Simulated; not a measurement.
# CdPbS3 (model cell, started as cubic perovskite with Pb in the octahedra): a soft mode frozen in

Which phase does CdPbS3 (model cell, started as cubic perovskite with Pb in the octahedra) fall into along its unstable mode, and how much energy does it gain?

Main program and level: unnamed code; DFT r2SCAN, scalar-relativistic, plane waves, PAW; PAW set soft_1.

Most raw output is cut from this account.

The structure was built from a prototype and need not be the compound's stable phase.

## Step 1: The structure

Symmetry: Pm-3m, No. 221, cubic system. The conventional cell has a = 5.113 Å, b = 5.113 Å, c = 5.113 Å, α = 90.00°, β = 90.00°, γ = 90.00°. Cd has 12 S at 3.62 Å nearest. Nearest to Pb lie 6 S at 2.56 Å. S has 2 Pb at 2.56 Å nearest. Farther neighbours and most contacts between anions are not listed.

Coordinates:

```cif
data_structure
_symmetry_space_group_name_H-M 'Pm-3m'
_symmetry_Int_Tables_number 221
_cell_length_a 5.1127
_cell_length_b 5.1127
_cell_length_c 5.1127
_cell_angle_alpha 90.000
_cell_angle_beta 90.000
_cell_angle_gamma 90.000
_cell_volume 133.64
loop_
_atom_site_label
_atom_site_type_symbol
_atom_site_symmetry_multiplicity
_atom_site_Wyckoff_symbol
_atom_site_fract_x
_atom_site_fract_y
_atom_site_fract_z
_atom_site_occupancy
Cd1 Cd 1 a 0.00000 0.00000 0.00000 1
Pb1 Pb 1 b 0.50000 0.50000 0.50000 1
S1 S 3 c 0.50000 0.50000 0.00000 1
```

## Step 2: The dispersion

The cell comes from relaxations at this level that are not shown. Stability and thermal properties need the whole zone. Linear response on a 2×2×2 q mesh gives force constants as far as a supercell of that size would.

Input file input.yaml:

```yaml
crystal:
  lattice:
    - [5.1126616353, 0.0, 0.0]
    - [0.0, 5.1126616353, 0.0]
    - [0.0, 0.0, 5.1126616353]
  atoms:
    - { symbol: Cd, position: [0.0, 0.0, 0.0] }
    - { symbol: Pb, position: [0.5, 0.5, 0.5] }
    - { symbol: S, position: [0.5, 0.5, 0.0] }
    - { symbol: S, position: [0.5, 0.0, 0.5] }
    - { symbol: S, position: [0.0, 0.5, 0.5] }
kpoints:
  mp_grid: { grid: [8, 8, 8] }
hamiltonian:
  xc: r2scan
  pseudopotentials: { kind: paw, paw: { folder: soft_1 } }
scf:
  occupations: { method: methfessel_paxton, width: 0.2 }
output:
  eigenvalues: true
phonons:
  method: dfpt
  qmesh: [2, 2, 2]
  temperatures: { t_max: 1000, t_step: 50 }
  qpath:
    path:
      - [[0.0, 0.0, 0.0], [0.0, 0.5, 0.0], [0.5, 0.5, 0.0], [0.0, 0.0, 0.0], [0.5, 0.5, 0.5], [0.0, 0.5, 0.0]]
      - [[0.5, 0.5, 0.5], [0.5, 0.5, 0.0]]
    npoints: 10
```

Launch:

```console
dft run input.yaml --threads 4 --pin off --max-ram 16384MiB --backend cpu --events-out ev --progress --plain --runs-dir out
```

Run time: 34 min. Hardware: 4 threads of Arm Neoverse V1, shared host; peak memory 4.1 GiB; 2.2 h of CPU time.

This step gave:

| Quantity | Value |
| --- | --- |
| volume per atom | 26.73 Å³ |
| gap on the k-mesh | 0 eV |
| sum-rule residual before enforcement | 7.08e-4 eV/Å² |
| lowest frequency on the path | -201.8 cm⁻¹ |
| point group | m-3m |
| highest frequency on the path or at a solved wavevector | 360.6 cm⁻¹ |
| highest optical mode at the zone centre (no LO-TO term) | 343.6 cm⁻¹ |
| lowest optical zone-centre mode | -192.1 cm⁻¹ |
| lowest mode on the q mesh (acoustic modes at Γ apart) | -201.8 cm⁻¹ |

Frequencies (cm⁻¹) solved at each irreducible wavevector; negative means imaginary. Frequencies by wavevector, by row:

| q in reciprocal lattice units | star | mode 1 | mode 2 | mode 3 | mode 4 | mode 13 | mode 14 | mode 15 |
| --- | --- | --- | --- | --- | --- | --- | --- | --- |
| 0 0 0 | 1 | -192.1 | -192.1 | -192.1 | -131.7 | 343.6 | 343.6 | 343.6 |
| 0 0 -0.5 | 3 | -201.8 | -157.5 | -141.3 | -141.3 | 303.7 | 345.6 | 345.6 |
| 0 -0.5 -0.5 | 3 | -192.2 | -168.1 | -168.1 | -127.1 | 286.5 | 328.4 | 346 |
| -0.5 -0.5 -0.5 | 1 | -195 | -195 | -195 | -113.9 | 287.1 | 287.1 | 360.6 |

Interpolated from a 2×2×2 q mesh. Phonon branches along the path, in cm⁻¹:

| point | branch 1 | branch 2 | branch 3 | branch 4 | branch 12 | branch 13 | branch 14 | branch 15 |
| --- | --- | --- | --- | --- | --- | --- | --- | --- |
| Γ | -192 | -192 | -192 | -132 | 0 | 344 | 344 | 344 |
| halfway | -197 | -173 | -173 | -143 | 84 | 325 | 345 | 345 |
| X | -202 | -158 | -141 | -141 | 125 | 304 | 346 | 346 |
| halfway | -194 | -170 | -153 | -135 | 125 | 299 | 335 | 346 |
| M | -192 | -168 | -168 | -127 | 125 | 286 | 328 | 346 |
| halfway | -191 | -172 | -159 | -155 | 88 | 318 | 336 | 345 |
| Γ | -192 | -192 | -192 | -132 | 0 | 344 | 344 | 344 |
| halfway | -188 | -171 | -171 | -139 | 91 | 318 | 318 | 349 |
| R | -195 | -195 | -195 | -114 | 127 | 287 | 287 | 361 |
| halfway | -192 | -180 | -170 | -129 | 126 | 297 | 318 | 351 |
| X | -202 | -158 | -141 | -141 | 125 | 304 | 346 | 346 |
| jump to R | -195 | -195 | -195 | -114 | 127 | 287 | 287 | 361 |
| halfway | -194 | -184 | -184 | -119 | 126 | 287 | 308 | 355 |
| M | -192 | -168 | -168 | -127 | 125 | 286 | 328 | 346 |

Symmetry leaves 4 wavevectors to solve. The lowest mode among them, the acoustic zeros apart, lies at q = (0, 0, -0.5) and is imaginary, 201.8i cm⁻¹, so the energy falls along it.

## Step 3: The mode frozen in, largest atomic shift 0 Å

The mode followed lies at q = (0, 0, -0.5) with frequency 201.8i cm⁻¹, the softest among the wavevectors solved. At small amplitude the distorted cell has space group no. 131 by a symmetry search on the positions. The undistorted cell that holds it gives the zero of energy on the same k mesh.

System of this step: CdPbS3 (model cell, started as cubic perovskite with Pb in the octahedra). The structure is cubic, space group Pm-3m (No. 221). The conventional cell has a = 5.113 Å, b = 5.113 Å, c = 5.113 Å, α = 90.00°, β = 90.00°, γ = 90.00°. Nearest to Cd lie 12 S at 3.62 Å. Nearest to Pb lie 6 S at 2.56 Å. Nearest to S lie 2 Pb at 2.56 Å. S has 2 Pb at 2.56 Å nearest. Farther neighbours and most contacts between anions are not listed.

Input file input.yaml:

```yaml
crystal:
  lattice:
    - [5.1126616353, 0.0, 0.0]
    - [0.0, 5.1126616353, 0.0]
    - [0.0, 0.0, 10.2253232706]
  atoms:
    - { symbol: Cd, position: [0.0, 0.0, 0.5] }
    - { symbol: Cd, position: [0.0, 0.0, 0.0] }
    - { symbol: Pb, position: [0.5, 0.5, 0.25] }
    - { symbol: Pb, position: [0.5, 0.5, 0.75] }
    - { symbol: S, position: [0.5, 0.5, 0.5] }
    - { symbol: S, position: [0.5, 0.5, 0.0] }
    - { symbol: S, position: [0.5, 0.0, 0.25] }
    - { symbol: S, position: [0.5, 0.0, 0.75] }
    - { symbol: S, position: [0.0, 0.5, 0.25] }
    - { symbol: S, position: [0.0, 0.5, 0.75] }
kpoints:
  mp_grid: { grid: [8, 8, 4] }
hamiltonian:
  xc: r2scan
  pseudopotentials: { kind: paw, paw: { folder: soft_1 } }
scf:
  occupations: { method: methfessel_paxton, width: 0.2 }
output:
  forces: true
  stress: true
  eigenvalues: true
```

Elapsed: 28 s, on 4 threads; peak memory 1.6 GiB; 1.8 min of CPU time.

Numbers from this step:

* pressure: 0.001174 GPa
* energy from the undistorted cell: 0 meV/atom

The run ends at a pressure of 0.00 GPa.

## Step 4: The mode frozen in, largest atomic shift 0.6 Å

The atoms are moved along the unstable eigenvector, the largest shift by 0.6 Å, with the cell fixed.

input.yaml, the sections that differ from step 3:

```yaml
crystal:
  lattice:
    - [5.1126616353, 0.0, 0.0]
    - [0.0, 5.1126616353, 0.0]
    - [0.0, 0.0, 10.2253232706]
  atoms:
    - { symbol: Cd, position: [0.0, 0.0, 0.5] }
    - { symbol: Cd, position: [0.0, 0.0, 0.0] }
    - { symbol: Pb, position: [0.5, 0.5, 0.25] }
    - { symbol: Pb, position: [0.5, 0.5, 0.75] }
    - { symbol: S, position: [0.5, 0.5, 0.5] }
    - { symbol: S, position: [0.5, 0.5, 0.0] }
    - { symbol: S, position: [0.5, 0.0, 0.1913221485] }
    - { symbol: S, position: [0.5, 0.0, 0.8086778515] }
    - { symbol: S, position: [0.0, 0.5, 0.3086778515] }
    - { symbol: S, position: [0.0, 0.5, 0.6913221485] }
# kpoints, hamiltonian, scf, output: as in step 3
```

It took 27 s on 4 threads; peak memory 1.6 GiB.

Numbers from this step:

- pressure: -0.9698 GPa
- energy from the undistorted cell: -175.0 meV/atom

The energy, extrapolated to zero smearing, is -174.96 meV/atom against the undistorted cell.

The run ends at a pressure of -0.97 GPa, with forces up to 0.76 eV/Å.

## Step 5: Energy along the mode, all amplitudes (two of the runs are shown above)

An imaginary frequency means negative curvature, so the energy should fall and then rise again as anharmonic terms take over.

Numbers from this step:

```
depth at the lowest point sampled  : 175.0 meV/atom
largest atomic shift at that point : 0.6 Å
```

The energy from the parent by largest atomic shift:

| largest atomic shift (Å) | energy from the parent (meV/atom) |
| --- | --- |
| 0.000 | 0 |
| 0.040 | -1.55 |
| 0.080 | -6.01 |
| 0.140 | -17.3 |
| 0.220 | -39.7 |
| 0.320 | -75.0 |
| 0.450 | -124 |
| 0.600 | -175 |

Displacement at unit largest shift by atom:

| atom | x (Å) | y (Å) | z (Å) | size |
| --- | --- | --- | --- | --- |
| Cd1 | 0.00 | 0.00 | 0.00 | 0.00 |
| Cd2 | 0.00 | 0.00 | 0.00 | 0.00 |
| Pb3 | 0.00 | 0.00 | 0.00 | 0.00 |
| Pb4 | 0.00 | 0.00 | 0.00 | 0.00 |
| S5 | 0.00 | 0.00 | 0.00 | 0.00 |
| S6 | 0.00 | 0.00 | 0.00 | 0.00 |
| S7 | 0.00 | 0.00 | -1.00 | 1.00 |
| S8 | 0.00 | 0.00 | 1.00 | 1.00 |
| S9 | 0.00 | 0.00 | 1.00 | 1.00 |
| S10 | 0.00 | 0.00 | -1.00 | 1.00 |

The lowest of the steps tried is the last one, at 0.6 Å, 175 meV/atom below the parent; the bottom of the well need not coincide with a step.

## Step 6: Relaxing from the distorted cell

Starting from the lowest point found, all atoms and the cell are let go, so that strain and other modes of the same symmetry can join in.

input.yaml: that of step 4 with these lines changed.

```diff
@@ -27 +27,6 @@
   eigenvalues: true
+relax:
+  adjacent_minimum: "off"
+  f_tol: 0.002
+  max_steps: 120
+  cell: { stress_tol: 0.03 }
```

It took 9.7 min on 4 threads; peak memory 1.6 GiB; 38 min of CPU time.

Relaxation path (22 of 24):

| step | energy less that of the first step (eV) | largest force component (eV/Å) | pressure (GPa) | volume (Å³) |
| --- | --- | --- | --- | --- |
| 1 | 0.0000 | 0.7608 | -0.97 | 267.28 |
| 2 | -0.6983 | 0.4181 | -0.41 | 261.99 |
| 3 | -1.2662 | 0.1114 | 0.15 | 257.15 |
| 4 | -1.5390 | 0.1109 | 0.21 | 256.40 |
| 5 | -1.8008 | 0.0204 | 0.35 | 256.14 |
| 6 | -2.0808 | 0.0174 | 0.65 | 254.83 |
| 8 | -2.5904 | 0.0899 | 1.46 | 248.66 |
| 9 | -2.7997 | 0.0049 | -0.45 | 254.39 |
| 10 | -3.0859 | 0.0383 | 0.79 | 244.56 |
| 11 | -3.2311 | 0.1526 | 0.02 | 241.89 |
| 12 | -2.9712 | 0.8979 | 2.04 | 234.36 |
| 13 | -3.2517 | 0.0103 | -0.09 | 240.72 |
| 14 | -3.2520 | 0.0011 | 0.00 | 240.65 |
| 15* | -3.7243 | 0.0048 | 2.20 | 240.65 |
| 16 | -3.9480 | 0.0093 | 1.80 | 241.48 |
| 17 | -4.1753 | 0.0195 | 0.97 | 244.46 |
| 19 | -4.3761 | 0.0034 | -0.88 | 255.23 |
| 20 | -4.4415 | 0.0222 | 0.25 | 252.55 |
| 21 | -4.4415 | 0.0620 | -0.13 | 254.06 |
| 22 | -4.4426 | 0.0033 | 0.01 | 254.07 |
| 23 | -4.4425 | 0.0001 | 0.00 | 254.16 |
| 24* | -4.4487 | 0.0004 | 0.01 | 254.16 |

Relaxation steps marked * repeat the geometry before them on a plane-wave basis chosen anew for their cell, so energy and pressure can jump there. Other such steps can lie between the rows shown. Relaxation step 12 was tried and not accepted.

The run keeps the 16 symmetry operations that it works with, so distortions that break them were not tested.

| cell as run | before | after | change |
| --- | --- | --- | --- |
| a (Å) | 5.113 | 3.806 | -25.6 % |
| b (Å) | 5.113 | 3.806 | -25.6 % |
| c (Å) | 10.225 | 17.546 | +71.6 % |
| volume (Å³/atom) | 26.73 | 25.42 | -4.9 % |

The atoms that moved most (Å, as changes of fractional coordinates times the final cell):

| atom | dx | dy | dz | length |
| --- | --- | --- | --- | --- |
| S10 | 0.000 | 0.000 | -0.636 | 0.636 |
| S9 | 0.000 | 0.000 | 0.636 | 0.636 |
| S7 | 0.000 | 0.000 | -0.636 | 0.636 |
| S8 | 0.000 | 0.000 | 0.636 | 0.636 |

Final coordinates:

```cif
data_structure
_symmetry_space_group_name_H-M 'P 1'
_symmetry_Int_Tables_number 1
_cell_length_a 3.8060
_cell_length_b 3.8060
_cell_length_c 17.5461
_cell_angle_alpha 90.000
_cell_angle_beta 90.000
_cell_angle_gamma 90.000
_cell_volume 254.16
loop_
_atom_site_label
_atom_site_type_symbol
_atom_site_fract_x
_atom_site_fract_y
_atom_site_fract_z
_atom_site_occupancy
Cd1 Cd 0.00000 0.00000 0.50000 1
Cd2 Cd 0.00000 0.00000 0.00000 1
Pb3 Pb 0.50000 0.50000 0.25000 1
Pb4 Pb 0.50000 0.50000 0.75000 1
S5 S 0.50000 0.50000 0.50000 1
S6 S 0.50000 0.50000 0.00000 1
S7 S 0.50000 0.00000 0.15507 1
S8 S 0.50000 0.00000 0.84493 1
S9 S 0.00000 0.50000 0.34493 1
S10 S 0.00000 0.50000 0.65507 1
```

This step gave:

- pressure: 0.007391 GPa
- volume per atom: 25.42 Å³

The distorted start has space group P4_2/mmc; the relaxation ends in P4_2/mmc.

## Step 7: The new phase in its own primitive cell

The relaxed structure is symmetrised, reduced to its primitive cell and relaxed tightly, as its phonons need.

input.yaml, the sections that differ from step 6:

```yaml
crystal:
  lattice:
    - [3.8059695854, 0.0, 0.0]
    - [0.0, 3.8059695854, 0.0]
    - [0.0, 0.0, 17.5461260325]
  atoms:
    - { symbol: Cd, position: [0.0, 0.0, 0.5] }
    - { symbol: Cd, position: [0.0, 0.0, 0.0] }
    - { symbol: Pb, position: [0.5, 0.5, 0.25] }
    - { symbol: Pb, position: [0.5, 0.5, 0.75] }
    - { symbol: S, position: [0.5, 0.5, 0.5] }
    - { symbol: S, position: [0.5, 0.5, 0.0] }
    - { symbol: S, position: [0.5, 0.0, 0.1550732136] }
    - { symbol: S, position: [0.5, 0.0, 0.8449267864] }
    - { symbol: S, position: [0.0, 0.5, 0.3449267864] }
    - { symbol: S, position: [0.0, 0.5, 0.6550732136] }
kpoints:
  mp_grid: { grid: [10, 10, 2] }
relax:
  adjacent_minimum: "off"
  f_tol: 0.001
  max_steps: 60
  cell: { stress_tol: 0.01 }
# hamiltonian, scf, output: as in step 6
```

It took 2.4 min on 4 threads; peak memory 1.5 GiB; 9.5 min of CPU time.

The steps of the relaxation:

| step | energy less that of the first step (eV) | largest force component (eV/Å) | pressure (GPa) | volume (Å³) |
| --- | --- | --- | --- | --- |
| 1 | 0.0000 | 0.0041 | 0.00 | 254.16 |
| 2 | 0.0000 | 0.0011 | -0.03 | 254.62 |
| 3 | -0.0001 | 0.0019 | 0.05 | 254.25 |
| 4 | -0.0001 | 0.0011 | 0.00 | 254.48 |
| 5 | -0.0001 | 0.0004 | 0.00 | 254.48 |
| 6* | -0.0002 | 0.0004 | 0.00 | 254.48 |

Relaxation steps marked * repeat the geometry before them on a plane-wave basis chosen anew for their cell, so energy and pressure can jump there. Relaxation step 3 was tried and not accepted.

The run keeps the 16 symmetry operations that it works with, so distortions that break them were not tested.

| conventional cell, symmetrised | before | after | change |
| --- | --- | --- | --- |
| a (Å) | 3.806 | 3.804 | -0.1 % |
| b (Å) | 3.806 | 3.804 | -0.1 % |
| c (Å) | 17.546 | 17.589 | +0.2 % |
| volume (Å³/atom) | 25.42 | 25.45 | +0.1 % |

Numbers from this step:

```yaml
pressure: -4.43e-4 GPa
volume_per_atom: 25.45 Å³
```

The largest force component left is 0.39 meV/Å and the pressure is 0.000 GPa, within the tolerances set. The cell now holds 25.45 Å³/atom.

## Step 8: Modes of the new phase, k-mesh 10×10×2

A relaxed structure may still be a saddle point, so its zone-centre modes are computed. No field response is asked, since the mesh shows no gap.

input.yaml, the sections that differ from step 7:

```yaml
crystal:
  lattice:
    - [3.803704191, 0.0, 0.0]
    - [0.0, 3.803704191, 0.0]
    - [0.0, 0.0, 17.5891405095]
  atoms:
    - { symbol: Cd, position: [0.0, 0.0, 0.5] }
    - { symbol: Cd, position: [0.0, 0.0, 0.0] }
    - { symbol: Pb, position: [0.5, 0.5, 0.25] }
    - { symbol: Pb, position: [0.5, 0.5, 0.75] }
    - { symbol: S, position: [0.5, 0.5, 0.5] }
    - { symbol: S, position: [0.5, 0.5, 0.0] }
    - { symbol: S, position: [0.5, 0.0, 0.1552996458] }
    - { symbol: S, position: [0.5, 0.0, 0.8447003542] }
    - { symbol: S, position: [0.0, 0.5, 0.3447003542] }
    - { symbol: S, position: [0.0, 0.5, 0.6552996458] }
output:
  eigenvalues: true
phonons:
  method: dfpt
# kpoints, hamiltonian, scf: as in step 7
# relax: removed
```

The job ended after 63 min (4 threads; peak memory 8.4 GiB).

The run was cut off at the time limit after its SCF cycle had converged; no result of it is taken.

## Step 9: What came out

```
unstable mode of the parent                                                      : q = (0, 0, -0.5), 202i cm⁻¹
depth at the lowest point sampled                                                : 175 meV/atom
largest atomic shift at that point                                               : 0.6 Å
space group reached (within 0.01 Å)                                              : P4_2/mmc
energy gained over the parent (first relaxation, on the mesh of the frozen mode) : 620 meV/atom
volume per atom, phase reached                                                   : 25.4 Å³
```

Along this mode the structure falls into P4_2/mmc, 620 meV/atom below the parent. At the parent's cell the well is 175.0 meV/atom deep on the steps tried, with its lowest point at a shift of 0.6 Å. That is the last step tried, so the steps alone don't bracket the bottom of the well. Relaxing atoms and cell changes the gain by +445.03 meV/atom against the lowest step (energies at zero smearing). Most of the total comes from this relaxation. The modes of the phase reached were not computed on this path. Of the 3 patterns followed to their end from this parent, this one ends 32.3 meV/atom above the lowest, R-3c. Each path keeps the symmetry of its pattern, so a lower phase may lie along a pattern not tried. With no gap, or one that is small against the smearing, the frequencies hang on the k mesh and the smearing, most of all near Kohn anomalies. Spin-orbit coupling is left out, which can matter for the heavy elements here. A phonon run warned that its eigensolver left some bands unconverged in a pass. The starting cell was built on a prototype and not taken from a measurement, so the phase need not exist.

[Logs are printed without paths, hosts, clocks, repeated set-up lines and the standing remarks that a program may print on its own settings, such as how far it seeks lower states.]

[Hosts, paths, dates, database ids (printed as entryN), source tags and the programs' standing remarks are cut or masked in the printed files.]
